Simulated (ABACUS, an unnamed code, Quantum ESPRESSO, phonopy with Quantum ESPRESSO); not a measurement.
# ScBiTe3 (Pm-3m): zone-centre modes from displaced atoms, part 2 of 2

Is this structure of ScBiTe3 (Pm-3m) stable at the zone centre?

Quantum ESPRESSO 7.5; DFT PBE, scalar-relativistic, plane waves, SSSP efficiency pseudopotentials (first level; the others are named where they enter).

So far. Step 2 (A first look): No gap opens on this mesh, so smearing is kept; the start stands at -3.6 GPa. Step 5 (From forces to phonons, Quantum ESPRESSO PBE (own cell)): The lowest optical mode at Γ is imaginary, 82i cm⁻¹.

The structure was built from a prototype and need not be the compound's stable phase.

### 6. Relaxing the cell, ABACUS PBE

A level has its own equilibrium cell, which is sought here; levels that aren't relaxed below take the first one's cell. Plane waves with PseudoDojo NC potentials: the basis doesn't move with the atoms and converges with the cutoff.

This step: DFT PBE, scalar-relativistic, plane waves, PseudoDojo norm-conserving pseudopotentials (ABACUS 3.10.1).

relax.py reads:

```python
import os
import numpy as np
from ase.io import read, write
import re
import subprocess
from ase.calculators.calculator import Calculator, all_changes
from ase.data import atomic_masses, atomic_numbers
from ase.units import Bohr, GPa
from ase.constraints import FixSymmetry
from ase.optimize import BFGS
from ase.filters import FrechetCellFilter

INPUT = """INPUT_PARAMETERS
calculation scf
basis_type pw
dft_functional pbe
ecutwfc 86.0
pseudo_dir ../pseudo
smearing_method fd
smearing_sigma 0.00735
scf_thr 1e-10
scf_nmax 200
mixing_type broyden
mixing_beta 0.5
symmetry 1
cal_force 1
cal_stress 1
"""
KPT = "K_POINTS\n0\nGamma\n6 6 6 0 0 0\n"


class Abacus(Calculator):
    implemented_properties = ['energy', 'free_energy', 'forces', 'stress']

    def calculate(self, atoms=None, properties=None, system_changes=all_changes):
        super().calculate(atoms, properties, system_changes)
        a, d = self.atoms, self.directory
        elements = list(dict.fromkeys(a.symbols))
        stru = 'ATOMIC_SPECIES\n' + ''.join(f'{e} {atomic_masses[atomic_numbers[e]]:.4f} {e}.upf\n' for e in elements)
        stru += f'\nLATTICE_CONSTANT\n{1 / Bohr:.10f}\n\nLATTICE_VECTORS\n' + ''.join('%.10f %.10f %.10f\n' % tuple(v) for v in a.cell)
        stru += '\nATOMIC_POSITIONS\nDirect\n'
        for e in elements:
            x = a.get_scaled_positions(wrap=False)[a.symbols == e]
            stru += f'\n{e}\n0.0\n{len(x)}\n' + ''.join('%.10f %.10f %.10f 1 1 1\n' % tuple(v) for v in x)
        os.makedirs(d, exist_ok=True)
        for name, text in (('INPUT', INPUT), ('KPT', KPT), ('STRU', stru)):
            open(f'{d}/{name}', 'w').write(text)
        subprocess.run('abacus > abacus.out', shell=True, cwd=d, check=True)
        log = open(f'{d}/OUT.ABACUS/running_scf.log').read()
        if 'convergence has not been achieved' in log:
            raise RuntimeError('SCF not converged')
        rows = lambda head, n, k: np.array([l.split()[-3:] for l in log.split(head)[-1].split('\n') if len(l.split()) == k and re.search(r'\d\.\d', l)][:n], float)
        self.results['energy'] = self.results['free_energy'] = float(re.findall(r'!FINAL_ETOT_IS\s+(\S+)', log)[-1])
        self.results['forces'] = rows('TOTAL-FORCE (eV/Angstrom)', len(a), 4)
        if 'TOTAL-STRESS' in log:
            self.results['stress'] = -rows('TOTAL-STRESS (KBAR)', 3, 3).flat[[0, 4, 8, 5, 2, 1]] * 0.1 * GPa


def calculator(label):
    return Abacus(directory=label)

atoms = read('POSCAR')
atoms.set_constraint(FixSymmetry(atoms, symprec=1e-3))
atoms.calc = calculator('relax')
opt = BFGS(FrechetCellFilter(atoms), trajectory='relax.traj')
if not opt.run(fmax=0.002, steps=80):
    raise RuntimeError('relaxation not converged')
print('cell', atoms.cell.cellpar().round(4), 'volume per atom', round(atoms.get_volume() / len(atoms), 4))
```

POSCAR reads:

```
Bi Sc Te
 1.0000000000000000
     5.5376991999999996    0.0000000000000000    0.0000000000000000
     0.0000000000000000    5.5376991999999996    0.0000000000000000
     0.0000000000000000    0.0000000000000000    5.5376991999999996
 Bi  Sc  Te 
   1   1   3
Direct
  0.0000000000000000  0.0000000000000000  0.0000000000000000
  0.5000000000000000  0.5000000000000000  0.5000000000000000
  0.5000000000000000  0.5000000000000000  0.0000000000000000
  0.5000000000000000  0.0000000000000000  0.5000000000000000
  0.0000000000000000  0.5000000000000000  0.5000000000000000
```

Launch:

```
$ OMP_NUM_THREADS=2 python relax.py
```

What it wrote:

```text
Info: Local MPI proc number: 1,OpenMP thread number: 2,Total thread number: 2,Local thread limit: 192
Info: Local MPI proc number: 1,OpenMP thread number: 2,Total thread number: 2,Local thread limit: 192
Info: Local MPI proc number: 1,OpenMP thread number: 2,Total thread number: 2,Local thread limit: 192
      [clock times left out]
Step          Energy          fmax
BFGS:    0   -12110.567717        0.004896
BFGS:    1   -12110.567718        0.004530
BFGS:    2   -12110.567729        0.000020
cell [ 5.5387  5.5387  5.5387 90.     90.     90.    ] volume per atom 33.983
```

Hardly anything moved in the relaxation; the energy changed by under 0.2 meV an atom.

Worked out from the results:

```
volume per atom : 33.98 Å³
```

Its volume is 0.1 % above that of the first level. The cutoff is raised for this step, since the stress converges more slowly than the forces and a low one would shrink the cell.

### 7. Forces on displaced atoms, ABACUS PBE (own cell)

forces.py reads:

```python
import os
import numpy as np
from ase.io import read, write
import re
import subprocess
from ase.calculators.calculator import Calculator, all_changes
from ase.data import atomic_masses, atomic_numbers
from ase.units import Bohr, GPa
from glob import glob

INPUT = """INPUT_PARAMETERS
calculation scf
basis_type pw
dft_functional pbe
ecutwfc 70.0
pseudo_dir ../pseudo
smearing_method fd
smearing_sigma 0.00735
scf_thr 1e-10
scf_nmax 200
mixing_type broyden
mixing_beta 0.5
symmetry 1
cal_force 1
cal_stress 0
"""
KPT = "K_POINTS\n0\nGamma\n6 6 6 0 0 0\n"


class Abacus(Calculator):
    implemented_properties = ['energy', 'free_energy', 'forces', 'stress']

    def calculate(self, atoms=None, properties=None, system_changes=all_changes):
        super().calculate(atoms, properties, system_changes)
        a, d = self.atoms, self.directory
        elements = list(dict.fromkeys(a.symbols))
        stru = 'ATOMIC_SPECIES\n' + ''.join(f'{e} {atomic_masses[atomic_numbers[e]]:.4f} {e}.upf\n' for e in elements)
        stru += f'\nLATTICE_CONSTANT\n{1 / Bohr:.10f}\n\nLATTICE_VECTORS\n' + ''.join('%.10f %.10f %.10f\n' % tuple(v) for v in a.cell)
        stru += '\nATOMIC_POSITIONS\nDirect\n'
        for e in elements:
            x = a.get_scaled_positions(wrap=False)[a.symbols == e]
            stru += f'\n{e}\n0.0\n{len(x)}\n' + ''.join('%.10f %.10f %.10f 1 1 1\n' % tuple(v) for v in x)
        os.makedirs(d, exist_ok=True)
        for name, text in (('INPUT', INPUT), ('KPT', KPT), ('STRU', stru)):
            open(f'{d}/{name}', 'w').write(text)
        subprocess.run('abacus > abacus.out', shell=True, cwd=d, check=True)
        log = open(f'{d}/OUT.ABACUS/running_scf.log').read()
        if 'convergence has not been achieved' in log:
            raise RuntimeError('SCF not converged')
        rows = lambda head, n, k: np.array([l.split()[-3:] for l in log.split(head)[-1].split('\n') if len(l.split()) == k and re.search(r'\d\.\d', l)][:n], float)
        self.results['energy'] = self.results['free_energy'] = float(re.findall(r'!FINAL_ETOT_IS\s+(\S+)', log)[-1])
        self.results['forces'] = rows('TOTAL-FORCE (eV/Angstrom)', len(a), 4)
        if 'TOTAL-STRESS' in log:
            self.results['stress'] = -rows('TOTAL-STRESS (KBAR)', 3, 3).flat[[0, 4, 8, 5, 2, 1]] * 0.1 * GPa


def calculator(label):
    return Abacus(directory=label)

forces = []
for name in sorted(glob('POSCAR-*')):
    atoms = read(name, format='vasp')
    atoms.calc = calculator(name.replace('POSCAR', 'disp'))
    forces.append(atoms.get_forces())
    print(name, 'energy', round(atoms.get_potential_energy(), 6), 'eV  largest force', round(float(abs(forces[-1]).max()), 5), 'eV/A', flush=True)
np.save('forces.npy', np.array(forces))
```

POSCAR reads:

```
Bi Sc Te
 1.0000000000000000
     5.5387359000000007    0.0000000000000000    0.0000000000000000
     0.0000000000000000    5.5387359000000007    0.0000000000000000
     0.0000000000000000    0.0000000000000000    5.5387359000000007
 Bi  Sc  Te 
   1   1   3
Direct
  0.0000000000000000  0.0000000000000000  0.0000000000000000
  0.4999999999999999  0.4999999999999999  0.4999999999999999
  0.4999999999999999  0.4999999999999999  0.0000000000000000
  0.4999999999999999  0.0000000000000000  0.4999999999999999
  0.0000000000000000  0.4999999999999999  0.4999999999999999
```

displace.py reads:

```python
import phonopy
from phonopy.interface.calculator import read_crystal_structure, write_supercells_with_displacements

cell, info = read_crystal_structure('POSCAR', interface_mode='vasp')
ph = phonopy.Phonopy(cell, supercell_matrix=[1, 1, 1], primitive_matrix='P')
ph.generate_displacements(distance=0.03)
write_supercells_with_displacements('vasp', ph.supercell, ph.supercells_with_displacements)
ph.save('phonopy_disp.yaml')
print(len(ph.supercells_with_displacements), 'displaced supercells of', len(ph.supercell), 'atoms')
```

Launch:

```
$ python displace.py
$ OMP_NUM_THREADS=2 python forces.py
```

What it wrote:

```text
Info: Local MPI proc number: 1,OpenMP thread number: 2,Total thread number: 2,Local thread limit: 192
POSCAR-001 energy -12110.558879 eV  largest force 0.07324 eV/A
Info: Local MPI proc number: 1,OpenMP thread number: 2,Total thread number: 2,Local thread limit: 192
POSCAR-002 energy -12110.554995 eV  largest force 0.24998 eV/A
Info: Local MPI proc number: 1,OpenMP thread number: 2,Total thread number: 2,Local thread limit: 192
```

The run was cut off at its time limit.

The time allotted to this level ran out, so this level gives no phonons.

### 8. Summary of results

| Item | Value |
| --- | --- |
| space group after relaxation | Pm-3m |
| highest optical zone-centre mode (no LO-TO term) (first level) | 248.8 cm⁻¹ |

With Quantum ESPRESSO PBE the optical modes of ScBiTe3 at the zone centre run from 82i to 249 cm⁻¹, so the structure is a saddle point at this level. No phonons were obtained from ABACUS PBE. These are harmonic frequencies at zero temperature: anharmonic shifts and linewidths and thermal expansion are left out. Spin-orbit coupling is left out, which can matter for the heavy elements here. In a metal the frequencies hang on the k mesh and the smearing, most of all near Kohn anomalies. The structure is a hypothetical one, built on a prototype.

[Host names and launcher messages were left out of these logs when they were recorded.]

[Logs are printed without paths, hosts, clocks, repeated set-up lines and the standing remarks that a program may print on its own settings, such as how far it seeks lower states.]

[Hosts, paths, dates, database ids (printed as entryN), source tags and the programs' standing remarks are cut or masked in the printed files.]
